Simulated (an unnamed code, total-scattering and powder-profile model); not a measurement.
## The PDF of TiAsPRh

Space group R3m (no. 160), a = 3.6100 Å, c = 21.3120 Å.

```
site  atom    x    y       z
  3a    Rh  2/3  1/3  0.3239
  3a    As  1/3  2/3  0.0439
  3a    Ti  1/3  2/3  0.1632
  3a     P  2/3  1/3  0.2153
```

The structure is made up (other elements in a known structure type) and was relaxed with DFT (r2SCAN) in that symmetry; it need not be stable.

G(r) = 4πr[ρ(r) − ρ₀] is calculated in real space: each pair gives a Gaussian of variance (Ui + Uj)(1 − δ₂/r² + Qbroad²r²) and weight bi bj/⟨b⟩², damped by exp(−(Qdamp r)²/2) and cut at Qmax. Settings: X-ray weights (bi = Z), Uiso Rh 0.0053, As 0.0047, Ti 0.0052, P 0.0067 Å², Qmax 35 Å⁻¹, Qdamp 0.01 Å⁻¹, Qbroad 0.02 Å⁻¹, δ₂ 2 Å², r up to 22.0 Å, spherical particle of diameter 20 Å.

Q: Where are the maxima of G(r), and which pairs make the first ones?

| maximum (Å) | G (Å⁻²) | heaviest pairs near it |
| --- | --- | --- |
| 2.37 | 4.9 | Rh–As 2.373 Å, 3 per Rh on average; Ti–P 2.362 Å, 3 per Ti on average; Rh–P 2.314 Å, 1 per Rh on average |
| 3.61 | 4.3 | Rh–Rh 3.610 Å, 6 per Rh on average; As–As 3.610 Å, 6 per As on average; Ti–Ti 3.610 Å, 6 per Ti on average |

Weights bi bj/⟨b⟩² an atom pair: Rh–Rh 2.45, Rh–As 1.80, Rh–Ti 1.20, Rh–P 0.82, As–As 1.32, As–Ti 0.88, As–P 0.60, Ti–Ti 0.59, Ti–P 0.40, P–P 0.27.

Further pairs under 3.3 Å, not among the heaviest above: As–Ti 2.543 Å, 1 per As.

Maxima of clear prominence from the shortest distance on, r in Å (G in Å⁻²): 2.37 (4.9), 3.61 (4.3), 4.30 (3.9), 5.60 (1.8), 6.28 (2.0), 7.27 (2.0), 8.25 (1.8), 9.01 (2.5), 9.60 (1.6), 10.33 (1.2), 10.97 (1.4), 11.56 (0.6), 12.12 (-0.2), 12.59 (1.0), 13.09 (1.1), 13.60 (0.1), 14.47 (0.4), 15.00 (0.3), 16.64 (0.2).

```text
 0.90  -0.52   1.00  -0.58   1.10  -0.63   1.20  -0.68
 1.30  -0.74   1.40  -0.78   1.50  -0.84   1.60  -0.88
 1.70  -0.94   1.80  -0.97   1.90  -1.02   2.00  -1.07
 2.10  -1.04   2.20  -0.26   2.30   3.32   2.40   4.55
 2.50   0.98   2.60  -0.66   2.70  -1.26   2.80  -1.37
 2.90  -1.44   3.00  -1.45   3.10  -1.50   3.20  -1.53
 3.30  -1.53   3.40  -1.09   3.50   1.42   3.60   4.28
 3.70   2.07   3.80  -0.79   3.90  -0.72   4.00   0.33
 4.10   0.85   4.20   2.45   4.30   3.87   4.40   2.48
 4.50  -0.18   4.60  -1.60   4.70  -1.90   4.80  -1.89
 4.90  -1.62   5.00  -1.24   5.10  -1.24   5.20  -1.21
 5.30  -0.81   5.40  -0.17   5.50   0.87   5.60   1.78
 5.70   0.46   5.80  -1.42   5.90  -2.03   6.00  -1.91
 6.10  -0.90   6.20   1.15   6.30   1.95   6.40   1.18
 6.50   1.10   6.60   1.35   6.70   0.70   6.80  -0.74
 6.90  -1.77   7.00  -1.72   7.10  -0.35   7.20   1.50
 7.30   1.90   7.40   1.16   7.50   0.72   7.60   0.74
 7.70  -0.35   7.80  -1.67   7.90  -2.00   8.00  -1.38
 8.10   0.16   8.20   1.64   8.30   1.62   8.40   0.31
 8.50  -1.15   8.60  -1.84   8.70  -1.66   8.80  -0.79
 8.90   1.07   9.00   2.49   9.10   1.47   9.20  -0.36
 9.30  -1.43   9.40  -1.01   9.50   0.70   9.60   1.58
 9.70   1.06   9.80   0.67   9.90  -0.09  10.00  -1.13
10.10  -1.19  10.20  -0.09  10.30   1.11  10.40   0.73
10.50  -0.56  10.60  -1.30  10.70  -1.09  10.80   0.07
10.90   1.21  11.00   1.40  11.10   0.81  11.20  -0.25
11.30  -0.78  11.40  -0.37  11.50   0.39  11.60   0.46
11.70  -0.39  11.80  -1.02
```
(pairs of r in Å and G in Å⁻²)

Run time: 2.9 min on 4 threads of Arm Neoverse V1, shared host (unnamed code, cell relaxation, r2SCAN, TiAsPRh, 4 atoms, k-mesh 8×8×8, cutoff 500 eV).

[Logs are printed without paths, hosts, clocks, repeated set-up lines and the standing remarks that a program may print on its own settings, such as how far it seeks lower states.]

[A formula made up here can match a known compound.]
